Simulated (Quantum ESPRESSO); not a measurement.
# 1T-ZrS2, 1 layer: a series in the share of short-range exact exchange, part 2 of 3

What law, if any, do the results for 1T-ZrS2, 1 layer follow against the share of short-range exact exchange?

Quantum ESPRESSO 7.5; plane-wave DFT, PBE, SG15 norm-conserving pseudopotentials.

So far. Step 2 (Relaxing cell and ions of the reference):  The last row is no step: it is a fresh SCF in the final cell with a new plane-wave basis, -0 meV from the row before.

### Step 3. Self-consistent run, 0

The self-consistent run of this member.

Level of this step: plane-wave DFT, PBE, SG15 norm-conserving pseudopotentials (Quantum ESPRESSO 7.5).

Input file m0.scf.in:

```
&control
  prefix = 'm0.scf'
  outdir = './out'
  pseudo_dir = './pseudo'
  calculation = 'scf'
  tprnfor = .true.
/
&system
  ibrav = 0
  nat = 3
  ntyp = 2
  ecutwfc = 60
  ecutrho = 240
  occupations = 'fixed'
  nbnd = 15
/
&electrons
  conv_thr = 1e-08
  mixing_beta = 0.6
  electron_maxstep = 120
/
ATOMIC_SPECIES
  S   32.0600  S_ONCV_PBE-1.2.upf
  Zr  91.2240  Zr_ONCV_PBE-1.2.upf
CELL_PARAMETERS angstrom
  3.68422811400000 0.00000000000000 0.00000000000000
  -1.84211405700000 3.19063514000000 0.00000000000000
  0.00000000000000 0.00000000000000 18.15080413000000
ATOMIC_POSITIONS crystal
  S   0.666666666700 0.333333333300 0.420246605100
  Zr  0.000000000000 0.000000000000 0.500000000000
  S   0.333333333300 0.666666666700 0.579753394900
K_POINTS automatic
  9 9 1 0 0 0
```

Launch:

```bash
OMP_NUM_THREADS=1 mpirun -n 4 pw.x -nk 4 -in m0.scf.in > m0.scf.out
```

Log:

```text
[banner, memory and clock lines left out]
Program PWSCF v.7.5 starts
[citation notice left out]

[...]
Message from routine setup:
[...]
bravais-lattice index     =            0
     lattice parameter (alat)  =       6.9622  a.u.
     unit-cell volume          =    1439.8463 (a.u.)^3
     number of atoms/cell      =            3
     number of atomic types    =            2
     number of electrons       =        24.00
     number of Kohn-Sham states=           15
     kinetic-energy cutoff     =      60.0000  Ry
     charge density cutoff     =     240.0000  Ry
     scf convergence threshold =      1.0E-08
     mixing beta               =       0.6000
     number of iterations used =            8  plain     mixing
     Exchange-correlation= PBE
                           (   1   4   3   4   0   0   0)

[...]
PseudoPot. # 1 for S  read from file:
     ./pseudo/S_ONCV_PBE-1.2.upf
     Pseudo is Norm-conserving, Zval =  6.0
     Generated using ONCVPSP code by D. R. Hamann
     Using radial grid of  602 points,  4 beta functions with:
                l(1) =   0
                l(2) =   0
                l(3) =   1
                l(4) =   1

     PseudoPot. # 2 for Zr read from file:
     ./pseudo/Zr_ONCV_PBE-1.2.upf
     Pseudo is Norm-conserving, Zval = 12.0
     Generated using ONCVPSP code by D. R. Hamann
     Using radial grid of  602 points,  6 beta functions with:
                l(1) =   0
                l(2) =   0
                l(3) =   1
                l(4) =   1
                l(5) =   2
                l(6) =   2

     atomic species   valence    mass     pseudopotential
     S                 6.00    32.06000     S ( 1.00)
     Zr               12.00    91.22400     Zr( 1.00)

     12 Sym. Ops., with inversion, found

[...]
number of k points=    12
[...]
Dense  grid:    90397 G-vectors     FFT dimensions: (  36,  36, 180)

     Initial potential from superposition of free atoms

     starting charge      23.8267, renormalised to      24.0000

     negative rho (up, down):  2.489E-04 0.000E+00
     Starting wfcs are random

     per-process dynamical memory:    62.9 Mb

     Self-consistent Calculation

     iteration #  1     ecut=    60.00 Ry     beta= 0.60
     Davidson diagonalization with overlap
     ethr =  1.00E-02,  avg # of iterations = 13.1

     total energy              =    -135.96481073 Ry
     estimated scf accuracy    <       0.29643355 Ry

     iteration #  2     ecut=    60.00 Ry     beta= 0.60
[...]
total energy              =    -135.99161953 Ry
     estimated scf accuracy    <       0.62740448 Ry

     iteration #  3     ecut=    60.00 Ry     beta= 0.60
[...]
total energy              =    -136.12170949 Ry
     estimated scf accuracy    <       0.01668865 Ry

     iteration #  4     ecut=    60.00 Ry     beta= 0.60
[...]
total energy              =    -136.12347295 Ry
     estimated scf accuracy    <       0.00325226 Ry

     iteration #  5     ecut=    60.00 Ry     beta= 0.60
[...]
total energy              =    -136.12413654 Ry
     estimated scf accuracy    <       0.00020254 Ry

     iteration #  6     ecut=    60.00 Ry     beta= 0.60
[...]
total energy              =    -136.12420411 Ry
     estimated scf accuracy    <       0.00000621 Ry

     iteration #  7     ecut=    60.00 Ry     beta= 0.60
[...]
total energy              =    -136.12420748 Ry
     estimated scf accuracy    <       0.00000012 Ry

     iteration #  8     ecut=    60.00 Ry     beta= 0.60
[...]
total energy              =    -136.12420750 Ry
     estimated scf accuracy    <       0.00000011 Ry

     iteration #  9     ecut=    60.00 Ry     beta= 0.60
[...]
total energy              =    -136.12420754 Ry
     estimated scf accuracy    <       0.00000003 Ry

     iteration # 10     ecut=    60.00 Ry     beta= 0.60
[...]
End of self-consistent calculation

          k = 0.0000 0.0000 0.0000 ( 11347 PWs)   bands (ev):

   -51.0978 -29.1530 -29.0052 -29.0052 -14.5433 -13.3970  -5.8449  -4.7958
    -4.7958  -2.9738  -2.1896  -2.1896  -0.4969  -0.4969   0.4488

          k = 0.0000 0.1283 0.0000 ( 11323 PWs)   bands (ev):

   -51.0957 -29.1467 -29.0350 -29.0116 -14.4218 -13.4165  -5.6938  -5.0199
    -4.7224  -2.9358  -2.7163  -2.5063  -0.4186  -0.1044   0.6175

[...]
highest occupied, lowest unoccupied level (ev):    -2.1896   -0.9660

!    total energy              =    -136.12420754 Ry
     estimated scf accuracy    <          7.9E-09 Ry

     The total energy is the sum of the following terms:
     one-electron contribution =    -624.66842487 Ry
     hartree contribution      =     311.78131020 Ry
     xc contribution           =     -20.81608758 Ry
     ewald contribution        =     197.57899471 Ry

     convergence has been achieved in  10 iterations

     Forces acting on atoms (cartesian axes, Ry/au):

     atom    1 type  1   force =     0.00000000    0.00000000   -0.00104596
     atom    2 type  2   force =     0.00000000    0.00000000    0.00000000
     atom    3 type  1   force =     0.00000000    0.00000000    0.00104596

     Total force =     0.001479     Total SCF correction =     0.000258
     SCF correction compared to forces is large: reduce conv_thr to get better values

[...]
```

It took 12 s on 4 MPI ranks of Arm Neoverse V1, shared host; peak memory 0.43 GiB.

Read from the output:

```
free energy                          : -1852.0642 eV
valence top, on the run's zero       : -2.190 eV
conduction bottom, on the run's zero : -0.9660 eV
gap by band count                    : 1.224 eV
```

### Step 4. Potential by pp.x, 0

plot_num = 11 writes the bare and Hartree potential, from which vacuum levels or, in a crystal, the mean potential are read.

Input file m0.pot.in:

```
&inputpp
  prefix = 'm0.scf'
  outdir = './out'
  filplot = 'm0.pot.dat'
  plot_num = 11
/
```

Launch:

```bash
OMP_NUM_THREADS=1 mpirun -n 4 pp.x -in m0.pot.in > m0.pot.out
```

Log:

```text
[banner, memory and clock lines left out]
Program POST-PROC v.7.5 starts

          URL

     ./out/m0.scf.save/

     IMPORTANT: XC functional enforced from input :
     Exchange-correlation= PBE
                           (   1   4   3   4   0   0   0)
     Any further DFT definition will be discarded
     Please, verify this is what you really want

     Calling punch_plot, plot_num =  11
     Writing data to file  m0.pot.dat
     Message from routine chdens:
     namelist plot not found or invalid, exiting
```

It took 0.74 s on 4 MPI ranks; peak memory 0.09 GiB; 2.7 s of CPU time.

This step gave:

* potential in the middle of the vacuum, over the valence top: 6.468 eV

Electrostatic potential energy of an electron; zero at the highest filled level of the SCF mesh. Table of potential energy, planar mean by z:

z (Å), potential energy, planar mean (eV) and a bar from the least value:
```
      0.0        6.5 ##############################
      0.5        6.5 ##############################
      1.0        6.5 ##############################
      1.5        6.5 ##############################
      2.0        6.5 ##############################
      2.5        6.5 ##############################
      3.0        6.5 ##############################
      3.5        6.5 ##############################
      4.0        6.5 ##############################
      4.5        6.5 ##############################
      5.0        6.5 ##############################
      5.5        6.4 ##############################
      6.0        6.2 ##############################
      6.5        5.3 #############################
      7.0        1.2 ########################
      7.5      -13.5 #######
      8.0       -7.9 #############
      8.5       -8.0 #############
      9.0      -19.5 
      9.5      -11.7 #########
     10.0       -5.7 ################
     10.5      -15.9 ####
     11.0       -1.7 #####################
     11.5        4.7 ############################
     12.0        6.1 ##############################
     12.5        6.4 ##############################
     13.0        6.5 ##############################
     13.5        6.5 ##############################
     14.0        6.5 ##############################
     14.5        6.5 ##############################
     15.0        6.5 ##############################
     15.5        6.5 ##############################
     16.0        6.5 ##############################
     16.5        6.5 ##############################
     17.0        6.5 ##############################
     17.5        6.5 ##############################
     18.0        6.5 ##############################
```

### Step 5. Ground state, 0.1

Level of this step: plane-wave DFT, screened hybrid with 0.1 exact exchange, SG15 norm-conserving pseudopotentials (Quantum ESPRESSO 7.5). input_dft overrides the functional of the files.

m1.scf.in is the input of step 3 with these lines changed:

```diff
@@ -1,3 +1,3 @@
 &control
-  prefix = 'm0.scf'
+  prefix = 'm1.scf'
   outdir = './out'
@@ -15,2 +15,8 @@
   nbnd = 15
+  input_dft = 'hse'
+  exx_fraction = 0.1
+  nqx1 = 3
+  nqx2 = 3
+  nqx3 = 1
+  ecutfock = 60
 /
```

Launch:

```bash
OMP_NUM_THREADS=1 mpirun -n 4 pw.x -nk 4 -in m1.scf.in > m1.scf.out
```

Log:

```text
[banner, memory and clock lines left out]
Program PWSCF v.7.5 starts
[...]
Message from routine setup:
[...]
number of electrons       =        24.00
     number of Kohn-Sham states=           15
     kinetic-energy cutoff     =      60.0000  Ry
     charge density cutoff     =     240.0000  Ry
[...]
number of k points=    12
[...]
Dense  grid:    90397 G-vectors     FFT dimensions: (  36,  36, 180)
[...]
negative rho (up, down):  2.489E-04 0.000E+00
     Starting wfcs are random
[...]
estimated scf accuracy    <       0.29643355 Ry
[...]
estimated scf accuracy    <       0.62740448 Ry
[...]
estimated scf accuracy    <       0.01668865 Ry
[...]
estimated scf accuracy    <       0.00325226 Ry
[...]
estimated scf accuracy    <       0.00020254 Ry
[...]
estimated scf accuracy    <       0.00000621 Ry
[...]
estimated scf accuracy    <       0.00000012 Ry
[...]
estimated scf accuracy    <       0.00000011 Ry
[...]
estimated scf accuracy    <       0.00000003 Ry
[...]
highest occupied, lowest unoccupied level (ev):    -2.1896   -0.9660
!    total energy              =    -136.12420754 Ry
     estimated scf accuracy    <          7.9E-09 Ry
     convergence has been achieved in  10 iterations
[...]
estimated scf accuracy    <       0.00256366 Ry
[...]
estimated scf accuracy    <       0.00449398 Ry
[...]
estimated scf accuracy    <       0.00003745 Ry
[...]
estimated scf accuracy    <       0.00001992 Ry
[...]
estimated scf accuracy    <       0.00000013 Ry
[...]
estimated scf accuracy    <       0.00000004 Ry
[...]
estimated scf accuracy    <       0.00000002 Ry
[...]
highest occupied, lowest unoccupied level (ev):    -2.4473   -0.8786
!    total energy              =    -136.12097171 Ry
     estimated scf accuracy    <          3.1E-10 Ry
     convergence has been achieved in   8 iterations
[...]
estimated scf accuracy    <       0.00000514 Ry
[...]
estimated scf accuracy    <       0.00000724 Ry
[...]
estimated scf accuracy    <       0.00000008 Ry
[...]
estimated scf accuracy    <       0.00000004 Ry
[...]
highest occupied, lowest unoccupied level (ev):    -2.4506   -0.8775
!    total energy              =    -136.12103362 Ry
     estimated scf accuracy    <          2.2E-10 Ry
     convergence has been achieved in   5 iterations
[...]
estimated scf accuracy    <       0.00000002 Ry
[...]
estimated scf accuracy    <       0.00000003 Ry
[...]
highest occupied, lowest unoccupied level (ev):    -2.4506   -0.8773
!    total energy              =    -136.12103392 Ry
     estimated scf accuracy    <          2.6E-10 Ry
     convergence has been achieved in   3 iterations
[...]
!!   total energy              =    -136.12103392 Ry
[...]
Total force =     0.003490     Total SCF correction =     0.000021
[...]
```

Wall time 53 s (4 MPI ranks); peak memory 3 GiB; 3.6 min of CPU time.

Read from the output:

| Property | Result |
| --- | --- |
| free energy | -1852.0210 eV |
| valence top, on the run's zero | -2.451 eV |
| conduction bottom, on the run's zero | -0.8773 eV |
| gap by band count | 1.573 eV |

(Continued in part 3 of 3.)

[Logs are printed without paths, hosts, clocks, repeated set-up lines and the standing remarks that a program may print on its own settings, such as how far it seeks lower states.]

[Hosts, paths, dates, database ids (printed as entryN), source tags and the programs' standing remarks are cut or masked in the printed files.]

[Maps of the electrostatic potential energy from the unnamed code leave out the sawtooth potential of an applied field or a dipole correction, so their vacuum need not be flat; planar profiles and work functions include it.]
